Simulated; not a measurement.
# FeCo/KZnF3/FeCo: the effect of an inserted layer, part 11 of 11

Aim: how does a layer inserted at one face change the conductance of FeCo/KZnF3/FeCo? Both electrodes are FeCo B2(001) sqrt2 x sqrt2; the barrier is KZnF3 perovskite(001) (ZnF2 and ZnF2 faces). In the first transport cell, after relaxation, the nearest pair of electrode and barrier is Co–F at 2.12 Å, along the normal, at the lower face and Co–F at 2.12 Å, along the normal, at the upper one. Added layers are forced onto the same net, whatever their own spacing. A cell of one octahedron a layer forbids their tilts. All share a net of side 4.068 Å, which strains the lower electrode by +1.3 % and the barrier by -1.3 %, against typed lattice constants near PBE's. The first steps treat the bulk electrodes alone.

PBE DFT, plane waves, PAW files (the session's first sound run).

So far. Step 13 (Conductance, inserted 1 monolayer of Cr at the left …): The program gives no conductance here: it finds the energies too few or too far apart for a thermal average of this T(E). In the worse lead the potential repeats within 6 meV, which the program lets pass. Step 14 (Antiparallel alignment, inserted 1 monolayer of Cr at …): The program gives no conductance here: it finds the energies too few or too far apart for a thermal average of this T(E).

The structure was built from a prototype and need not be the compound's stable phase.

### Step 16. A check of the settings

This step: PBE DFT, plane waves, PAW files; ballistic transmission by layer matching between semi-infinite leads; changed: output.transmission.kmesh = [6, 6], output.transmission.e_range = [-3, 3], output.transmission.de = 0.02.

System of this step: FeCo/KZnF3/FeCo. The cell holds 73 atoms: 32 Co, 28 Fe, 8 F, 3 Zn and 2 K. Its edges and angles: a = 4.068 Å, b = 4.068 Å, c = 65.172 Å, α = 90.0°, β = 90.0°, γ = 90.0°. Regions: left electrode, 30 atoms (16 Co and 14 Fe); barrier, 13 atoms (8 F, 3 Zn and 2 K); right electrode, 30 atoms (16 Co and 14 Fe). Vacuum lies along c.

This run repeats an earlier one, its twin (the spectrum run, 5 atomic planes between the electrodes, clean), with three settings changed (output.transmission.kmesh, output.transmission.e_range, output.transmission.de; files written aside). It is meant to test whether the mesh across the current is converged and what the energy window and step decide. Where the input is shown as a difference, that is against the step before, not the twin.

Contents of input.yaml:

```yaml
crystal:
  lattice:
    - [4.068, 0.0, 0.0]
    - [0.0, 4.068, 0.0]
    - [0.0, 0.0, 65.1715739396]
  atoms:
    - { symbol: Co, position: [0.5, 0.0, 0.1074087915], spin: 1.7 }
    - { symbol: Co, position: [0.0, 0.5, 0.1074087915], spin: 1.7 }
    - { symbol: Fe, position: [0.0, 0.0, 0.1289340041], spin: 2.4 }
    - { symbol: Fe, position: [0.5, 0.5, 0.1289340041], spin: 2.4 }
    - { symbol: Co, position: [0.5, 0.0, 0.1504592167], spin: 1.7 }
    - { symbol: Co, position: [0.0, 0.5, 0.1504592167], spin: 1.7 }
    - { symbol: Fe, position: [0.0, 0.0, 0.1719844292], spin: 2.4 }
    - { symbol: Fe, position: [0.5, 0.5, 0.1719844292], spin: 2.4 }
    - { symbol: Co, position: [0.5, 0.0, 0.1935096418], spin: 1.7 }
    - { symbol: Co, position: [0.0, 0.5, 0.1935096418], spin: 1.7 }
    - { symbol: Fe, position: [0.0, 0.0, 0.2150348543], spin: 2.4 }
    - { symbol: Fe, position: [0.5, 0.5, 0.2150348543], spin: 2.4 }
    - { symbol: Co, position: [0.5, 0.0, 0.2365600669], spin: 1.7 }
    - { symbol: Co, position: [0.0, 0.5, 0.2365600669], spin: 1.7 }
    - { symbol: Fe, position: [0.0, 0.0, 0.2580852794], spin: 2.4 }
    - { symbol: Fe, position: [0.5, 0.5, 0.2580852794], spin: 2.4 }
    - { symbol: Co, position: [0.5, 0.0, 0.279610492], spin: 1.7 }
    - { symbol: Co, position: [0.0, 0.5, 0.279610492], spin: 1.7 }
    - { symbol: Fe, position: [0.0, 0.0, 0.3011357045], spin: 2.4 }
    - { symbol: Fe, position: [0.5, 0.5, 0.3011357045], spin: 2.4 }
    - { symbol: Co, position: [0.5, 0.0, 0.3226609171], spin: 1.7 }
    - { symbol: Co, position: [0.0, 0.5, 0.3226609171], spin: 1.7 }
    - { symbol: Fe, position: [0.0, 0.0, 0.3441861296], spin: 2.4 }
    - { symbol: Fe, position: [0.5, 0.5, 0.3441861296], spin: 2.4 }
    - { symbol: Co, position: [0.5, 0.0, 0.3657113422], spin: 1.7 }
    - { symbol: Co, position: [0.0, 0.5, 0.3657113422], spin: 1.7 }
    - { symbol: Fe, position: [0.0, 0.0, 0.3872365547], spin: 2.4 }
    - { symbol: Fe, position: [0.5, 0.5, 0.3872365547], spin: 2.4 }
    - { symbol: Co, position: [0.5, 0.0, 0.406413708], spin: 1.7 }
    - { symbol: Co, position: [0.0, 0.5, 0.406413708], spin: 1.7 }
    - { symbol: F, position: [0.5, 0.0, 0.4389838668] }
    - { symbol: F, position: [0.0, 0.5, 0.4389838668] }
    - { symbol: Zn, position: [0.5, 0.5, 0.4346136781] }
    - { symbol: F, position: [0.5, 0.5, 0.4679073628] }
    - { symbol: K, position: [0.0, 0.0, 0.4691787141] }
    - { symbol: F, position: [0.5, 0.0, 0.5000000006] }
    - { symbol: F, position: [0.0, 0.5, 0.5000000006] }
    - { symbol: Zn, position: [0.5, 0.5, 0.5000000016] }
    - { symbol: F, position: [0.5, 0.5, 0.5320926302] }
    - { symbol: K, position: [0.0, 0.0, 0.5308212756] }
    - { symbol: F, position: [0.5, 0.0, 0.5610161351] }
    - { symbol: F, position: [0.0, 0.5, 0.5610161351] }
    - { symbol: Zn, position: [0.5, 0.5, 0.5653863411] }
    - { symbol: Co, position: [0.5, 0.0, 0.5935862991], spin: 1.7 }
    - { symbol: Co, position: [0.0, 0.5, 0.5935862991], spin: 1.7 }
    - { symbol: Fe, position: [0.0, 0.0, 0.6127634453], spin: 2.4 }
    - { symbol: Fe, position: [0.5, 0.5, 0.6127634453], spin: 2.4 }
    - { symbol: Co, position: [0.5, 0.0, 0.6342886578], spin: 1.7 }
    - { symbol: Co, position: [0.0, 0.5, 0.6342886578], spin: 1.7 }
    - { symbol: Fe, position: [0.0, 0.0, 0.6558138704], spin: 2.4 }
    - { symbol: Fe, position: [0.5, 0.5, 0.6558138704], spin: 2.4 }
    - { symbol: Co, position: [0.5, 0.0, 0.6773390829], spin: 1.7 }
    - { symbol: Co, position: [0.0, 0.5, 0.6773390829], spin: 1.7 }
    - { symbol: Fe, position: [0.0, 0.0, 0.6988642955], spin: 2.4 }
    - { symbol: Fe, position: [0.5, 0.5, 0.6988642955], spin: 2.4 }
    - { symbol: Co, position: [0.5, 0.0, 0.720389508], spin: 1.7 }
    - { symbol: Co, position: [0.0, 0.5, 0.720389508], spin: 1.7 }
    - { symbol: Fe, position: [0.0, 0.0, 0.7419147206], spin: 2.4 }
    - { symbol: Fe, position: [0.5, 0.5, 0.7419147206], spin: 2.4 }
    - { symbol: Co, position: [0.5, 0.0, 0.7634399331], spin: 1.7 }
    - { symbol: Co, position: [0.0, 0.5, 0.7634399331], spin: 1.7 }
    - { symbol: Fe, position: [0.0, 0.0, 0.7849651457], spin: 2.4 }
    - { symbol: Fe, position: [0.5, 0.5, 0.7849651457], spin: 2.4 }
    - { symbol: Co, position: [0.5, 0.0, 0.8064903582], spin: 1.7 }
    - { symbol: Co, position: [0.0, 0.5, 0.8064903582], spin: 1.7 }
    - { symbol: Fe, position: [0.0, 0.0, 0.8280155708], spin: 2.4 }
    - { symbol: Fe, position: [0.5, 0.5, 0.8280155708], spin: 2.4 }
    - { symbol: Co, position: [0.5, 0.0, 0.8495407833], spin: 1.7 }
    - { symbol: Co, position: [0.0, 0.5, 0.8495407833], spin: 1.7 }
    - { symbol: Fe, position: [0.0, 0.0, 0.8710659959], spin: 2.4 }
    - { symbol: Fe, position: [0.5, 0.5, 0.8710659959], spin: 2.4 }
    - { symbol: Co, position: [0.5, 0.0, 0.8925912085], spin: 1.7 }
    - { symbol: Co, position: [0.0, 0.5, 0.8925912085], spin: 1.7 }
magnetization:
  spin_polarized: true
kpoints:
  mp_grid: { grid: [8, 8, 1] }
scf:
  occupations: { method: fermi_dirac, width: 0.1 }
  max_iter: 150
hamiltonian:
  xc: pbe
output:
  transmission:
    kmesh: [6, 6]
    e_range: [-3, 3]
    de: 0.02
    leads: [[12, 16], [57, 61]]
  dos: { projected: true, e_range: [-6, 5], de: 0.05 }
  write_potential: true
  write_density: true
  volumetric_format: npy
```

Run with:

```sh
$ dft run input.yaml --threads 8 --pin off --max-ram 40960MiB --backend cuda --events-out ev --progress --plain --runs-dir out
```

The program printed:

```text
[...]
SCF 1 converged in 16 iterations: F = -308995.013631 eV  dr2 = 3.10e-8
[...]
SCF converged after 16 iterations
[...]
--- Transmission ---
  basis      : 145 plane waves across, 66 finite elements along
  points     : 10, standing for a mesh of 6 x 6
  on the GPU : 10 up, 10 down of these points
[...]
filled         : 43.8 meV under the level at which it is neutral
    channels       : 1.972222e0 up, 1.583333e0 down
[...]
slowest decay  : 0.0472 /Å at (0.5000, 0.0000)
[...]
filled         : 43.8 meV under the level at which it is neutral
    channels       : 1.972222e0 up, 1.583333e0 down
[...]
slowest decay  : 0.0472 /Å at (0.5000, 0.0000)
  junction   : crystal 0 to crystal 1, 16.12 to 49.06 Å
    transmission   : 8.791467e-4 up, 1.112753e-7 down
[...]
resistance     : 4.8640e0 Ω µm² beyond half of each lead's own
```

The job ended after 5 min (1 × NVIDIA GB200 with 8 threads of Arm Neoverse V2, shared host; peak memory 17 GiB; 28 min of CPU time).

Residual by cycle:

cycle, log10 residual and a bar from the least value:
```
        1        2.1 ##############################
        2        1.1 ###########################
        4        0.5 #########################
        5       -0.4 ######################
        6       -1.1 ####################
        8       -2.1 #################
        9       -3.3 ##############
       11       -4.4 ##########
       12       -5.3 #######
       13       -5.6 #######
       15       -7.7 
       16       -7.5 #
```

The run finished with changed settings (output.transmission.kmesh = [6, 6], output.transmission.e_range = [-3, 3] and output.transmission.de = 0.02); it serves as a test.

The transmission at the Fermi level, both spins, is 8.8e-4 against 8.5e-4 in the twin: a change of +4 %, at 4.1 times the CPU time.

The two runs compared:

| quantity | this run | sound run | difference |
| --- | --- | --- | --- |
| transmission at the Fermi level, spin up | 8.791e-4 | 8.453e-4 | 3.4e-5 |
| transmission at the Fermi level, spin down | 1.113e-7 | 1.789e-6 | -1.7e-6 |

The two runs differ clearly in the transmission at the Fermi level, spin down: 1.1e-7 against 1.8e-6.

### Step 17. Results

* conductance, clean: 2.0e11 S/m²
* conductance, clean, antiparallel: 1.1e10 S/m²
* conductance, 2 monolayer of Al at the left face: 2.3e11 S/m²
* conductance, 2 monolayer of Al at the left face, antiparallel: 2.8e11 S/m²

In words: With 2 monolayer of Al at the left face the conductance is 1.1 times that of the clean junction, a change inside the error estimates. The program's largest error estimate on these conductances is 632 %, from the leads' potential steps, in the run that gave 2.0e11 S/m², so that value may be off by a large factor, and what is derived from it shares the doubt. No spin-orbit coupling, phonons, disorder or image charges enter; the interfaces are ordered, one cell wide and lattice-matched by strain. Semilocal gaps are too small, which can bring a band edge of the barrier nearer to the Fermi level than it is.

[Logs are printed without paths, hosts, clocks, repeated set-up lines and the standing remarks that a program may print on its own settings, such as how far it seeks lower states.]

[Hosts, paths, dates, database ids (printed as entryN), source tags and the programs' standing remarks are cut or masked in the printed files.]
